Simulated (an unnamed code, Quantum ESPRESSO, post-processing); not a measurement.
# Screening and band shifts of 1T-ZrSe2, 1 layer, part 2 of 2

Wanted: polarisability and gap of 1T-ZrSe2, 1 layer against a perpendicular field.

Quantum ESPRESSO 7.5; plane-wave DFT, LDA, GBRV ultrasoft pseudopotentials; geometry and cross-check by the unnamed code with PAW datasets.

So far. Step 13 (Band structure: field 0.3 V/Å): Along this path the valence top lies at Γ and the conduction bottom at M. Step 14 (Density by pp.x): The density integrates to 24.000 electrons, as the 24 of the input ask.

## Step 17: Polarisability from the dipole between 0 and 0.1 V/A

Read from the output:

* change of slope in the vacuum: 0.10000 eV/Å
* polarisability a cell: 5.202 Å³
* sheet polarisability 4πα/A: 5.229 Å

The change of the potential energy, second field less first by z:

```csv
z (Å),"change of the potential energy, second field less first (eV)"
0.0,-0.380
0.5,-0.711
1.0,-0.661
1.5,-0.611
2.0,-0.561
2.5,-0.511
3.0,-0.461
3.5,-0.411
4.0,-0.361
4.5,-0.311
5.0,-0.261
5.5,-0.212
6.0,-0.162
6.5,-0.115
7.0,-0.0708
7.5,-0.0362
8.0,-0.0164
8.5,-0.00858
9.0,-0.00534
9.5,-0.00419
10.0,-0.00183
10.5,0.00207
11.0,0.00418
11.5,0.00537
12.0,0.00880
12.5,0.0172
13.0,0.0386
13.5,0.0743
14.0,0.119
14.5,0.167
15.0,0.216
15.5,0.266
16.0,0.316
16.5,0.366
17.0,0.416
17.5,0.466
18.0,0.516
18.5,0.566
19.0,0.616
19.5,0.666
20.0,0.436
```

## Step 18: Dipole against field

Table of dipole along the normal, dipole moment by applied field:

```csv
applied field (V/Å),"dipole along the normal, dipole moment (e·Å)"
0.000,0
0.100,0.0361
0.200,0.0723
0.300,0.108
```

## Step 19: The same in the unnamed code: field 0.1 V/Å

A second code with its own PAW datasets, on the same atoms.

Level of this step: plane-wave DFT, PBE, unnamed-code PAW (unnamed code).

Contents of input.yaml:

```yaml
crystal:
  lattice:
    - [3.7992818906, 0.0, 0.0]
    - [-1.8996409453, 3.2902746334, 0.0]
    - [0.0, 0.0, 20.4633461662]
  atoms:
    - { symbol: Se, position: [0.6666666667, 0.3333333333, 0.4226759026] }
    - { symbol: Zr, position: [0.0, 0.0, 0.5000000763] }
    - { symbol: Se, position: [0.3333333333, 0.6666666667, 0.5773240211] }
kpoints:
  mp_grid: { grid: [12, 12, 1] }
hamiltonian:
  xc: pbe
scf:
  occupations: { method: fermi_dirac, width: 0.054 }
  convergence: { dr2_threshold: 1.0e-09 }
efield:
  axis: 3
  dipole_correction: true
  ramp_position: 0.97
  ramp_width: 0.04
  amplitude: 0.1
output:
  write_potential: true
  write_density: true
  volumetric_format: npy
```

On the command line:

```console
$ dft run input.yaml --threads 4 --pin off --max-ram 8192MiB --backend cpu --events-out ev --progress --plain --runs-dir out
```

It took 4.8 s on 4 threads of Arm Neoverse V1, shared host; peak memory 0.56 GiB.

This step gave:

| Item | Value |
| --- | --- |
| free energy | -15126.0642 eV |
| energy at zero smearing | -15126.0641 eV |
| Fermi energy | -1.073 eV |
| gap by band count | 0.5041 eV |
| dipole along the normal | 0.03611 e·Å |

At 0.1 V/Å the unnamed code's dipole is 0.0361 e Å against 0.0361 from pw.x, under another functional.

## Step 20: Cross-check with the unnamed code: field -0.1 V/Å

input.yaml is the input of step 19 with these lines changed:

```diff
@@ -21,3 +21,3 @@
   ramp_width: 0.04
-  amplitude: 0.1
+  amplitude: -0.1
 output:
```

Elapsed: 4.7 s, on 4 threads; peak memory 0.55 GiB; 18 s of CPU time.

Numbers from this step:

| Quantity | Value |
| --- | --- |
| Fermi energy | -1.103 eV |
| dipole along the normal | -0.03610 e·Å |

## Step 21: Dipole against field, the unnamed code

The dipole along the normal, dipole moment by applied field:

```csv
applied field (V/Å),"dipole along the normal, dipole moment (e·Å)"
-0.1000,-0.0361
0.0000,-9.7e-6
0.1000,0.0361
```

## Step 22: Ground state, with conv_thr = 1e-06

How much does a setting matter? One run is repeated with a change.

Level of this step: plane-wave DFT, LDA, GBRV ultrasoft pseudopotentials (Quantum ESPRESSO 7.5).

Contents of f1.w0.in:

```
&control
  prefix = 'f1.w0'
  outdir = './out'
  pseudo_dir = './pseudo'
  calculation = 'scf'
  tprnfor = .true.
  tefield = .true.
  dipfield = .true.
/
&system
  ibrav = 0
  nat = 3
  ntyp = 2
  ecutwfc = 40
  ecutrho = 200
  occupations = 'smearing'
  smearing = 'fd'
  degauss = 0.004
  edir = 3
  emaxpos = 0.97
  eopreg = 0.04
  eamp = 0.00194469
/
&electrons
  conv_thr = 1e-06
  mixing_beta = 0.4
  electron_maxstep = 120
  mixing_mode = 'plain'
/
ATOMIC_SPECIES
  Se  78.9710  se_lda_v1.uspp.F.UPF
  Zr  91.2240  zr_lda_v1.uspp.F.UPF
CELL_PARAMETERS angstrom
  3.79928189058860 0.00000000000000 -0.00000000000000
  -1.89964094529430 3.29027463338790 0.00000000000000
  -0.00000000000000 0.00000000000000 20.46334616620000
ATOMIC_POSITIONS crystal
  Se  0.666666666667 0.333333333333 0.422675902602
  Zr  0.000000000000 0.000000000000 0.500000076332
  Se  0.333333333333 0.666666666667 0.577324021066
K_POINTS automatic
  12 12 1 0 0 0
```

On the command line:

```console
$ OMP_NUM_THREADS=1 mpirun -n 4 pw.x -nk 4 -in f1.w0.in > f1.w0.out
```

Beside the run it was changed from:

```csv
quantity,this run,unchanged run,difference
dipole along the normal (e·Å),0.03708,0.03612,9.6e-4
free energy (eV),-2530.006,-2530.006,2.3e-6
SCF iterations,9,11,
```

The free energy moves by +0.00077 meV an atom.

This run starts from superposed atoms, the unchanged one from a saved density, so their iteration counts don't compare.

The physical values in this table move by up to 2.7 %.

## Step 23: By hand

α = Δp/E = (0.03612 − (0.00000)) e Å / 0.1 V/Å = 0.3612 e Å²/V; times e/(4πε₀) = 14.40 V Å this is 5.201 Å³. With A = 12.501 Å², 4πα/A = 5.229 Å.

## Step 24: Outcome

| Property | Result |
| --- | --- |
| polarisability along the normal, a cell | 5.20 Å³ |
| sheet polarisability 4πα/A | 5.23 Å |
| dipole without a field | 0 e·Å |
| Kohn-Sham ionisation potential, upper face | 5.84 eV |
| gap along the path at 0 V/Å | 0.43 eV |
| gap along the path at 0.2 V/Å | 0.43 eV |
| gap along the path at 0.3 V/Å | 0.43 eV |

In words: The sheet answers a field with a polarisability of 5.20 Å³ a cell, or 4πα/A = 5.23 Å (LDA, GBRV ultrasoft). In pw.x the dipole follows the field linearly over the range tried. A perfect conductor 5.23 Å thick would screen alike; the outer atoms lie 3.16 Å apart. At 0.1 V/Å the sheet takes 0.523 eV off the potential drop. At 0.2 V/Å the gap along the path is unchanged within 0.01 eV. Quantum ESPRESSO and the unnamed code give 5.202 and 5.199 Å³ for the polarisability (pw.x from 0 and 0.1 V/Å, the unnamed code from ±0.1 V/Å, under PBE), which agree. The ions stay at their zero-field places, so this is the electrons' response alone. Semilocal gaps are too small, and in strong fields empty levels can belong to the vacuum. Spin-orbit coupling is left out; depending on the atoms that carry the levels of interest, it can split and shift them by tens to hundreds of meV.

[Logs are printed without paths, hosts, clocks, repeated set-up lines and the standing remarks that a program may print on its own settings, such as how far it seeks lower states.]

[Hosts, paths, dates, database ids (printed as entryN), source tags and the programs' standing remarks are cut or masked in the printed files.]

[Maps of the electrostatic potential energy from the unnamed code leave out the sawtooth potential of an applied field or a dipole correction, so their vacuum need not be flat; planar profiles and work functions include it.]
